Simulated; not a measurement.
```json
{"subject": "Re(0001) + 4 layers Pt(111) / 4.0 Å vacuum / Re(0001) under bias", "lattice_ang": [[2.7608, 0.0, 0.0], [-1.3804, 2.3909, 0.0], [0.0, 0.0, 71.6924]], "atoms": [["Re", 0.3333, 0.6667, 0.0976], ["Re", 0.6667, 0.3333, 0.1287], ["Re", 0.3333, 0.6667, 0.1598], ["Re", 0.6667, 0.3333, 0.1909], ["Re", 0.3333, 0.6667, 0.222], ["Re", 0.6667, 0.3333, 0.2531], ["Re", 0.3333, 0.6667, 0.2842], ["Re", 0.6667, 0.3333, 0.3153], ["Re", 0.3333, 0.6667, 0.3464], ["Re", 0.6667, 0.3333, 0.3775], ["Re", 0.3333, 0.6667, 0.4086], ["Pt", 0.6667, 0.3333, 0.44], ["Pt", 0.0, 0.0, 0.4719], ["Pt", 0.3333, 0.6667, 0.5038], ["Pt", 0.6667, 0.3333, 0.5356], ["Re", 0.3333, 0.6667, 0.5914], ["Re", 0.6667, 0.3333, 0.6225], ["Re", 0.3333, 0.6667, 0.6536], ["Re", 0.6667, 0.3333, 0.6847], ["Re", 0.3333, 0.6667, 0.7158], ["Re", 0.6667, 0.3333, 0.7469], ["Re", 0.3333, 0.6667, 0.778], ["Re", 0.6667, 0.3333, 0.8091], ["Re", 0.3333, 0.6667, 0.8402], ["Re", 0.6667, 0.3333, 0.8713], ["Re", 0.3333, 0.6667, 0.9024]], "method": "plane-wave DFT, PBE, PAW files; density and current solved under bias between two reservoirs (Landauer), atoms on ideal sites; PAW set soft_1 (and 1 further level or step)", "program": "unnamed code", "settings_of_one_run": "cutoff 420 eV, 8×8×1 k-mesh, Fermi-Dirac occupations, smearing width 0.1 eV, lead face Re(0001), overlayer Pt(111), overlayer layers 4, gap 4 A, plane to plane, PAW set soft 1", "cost": "2 runs, 23 min in all on 4 threads of Arm Neoverse V1, shared host (the runs of this entry)", "notes": "The program’s warnings: xc potential rough in thin density. The conductance at 0 V is 0.73 times I/V at 0.5 V: the 0 V transmission averaged over the window of ±0.25 eV, 0.14, gives about that, though the curve under bias need not be the same point by point. Spin-orbit coupling is left out, which matters for Pt and Re.", "results": {"conductance_at_0_v": "1.1e14 S/m²", "current_density_at_minus_1_v": "-1.14e14 A/m²", "current_density_at_minus_0p5_v": "-7.54e13 A/m²", "current_density_at_0p5_v": "7.82e13 A/m²", "current_density_at_1_v": "1.57e14 A/m²", "voltage_drop_at_1_v": "0.890 V"}}
```

[Logs are printed without paths, hosts, clocks, repeated set-up lines and the standing remarks that a program may print on its own settings, such as how far it seeks lower states.]

[Hosts, paths, dates, database ids (printed as entryN), source tags and the programs' standing remarks are cut or masked in the printed files.]
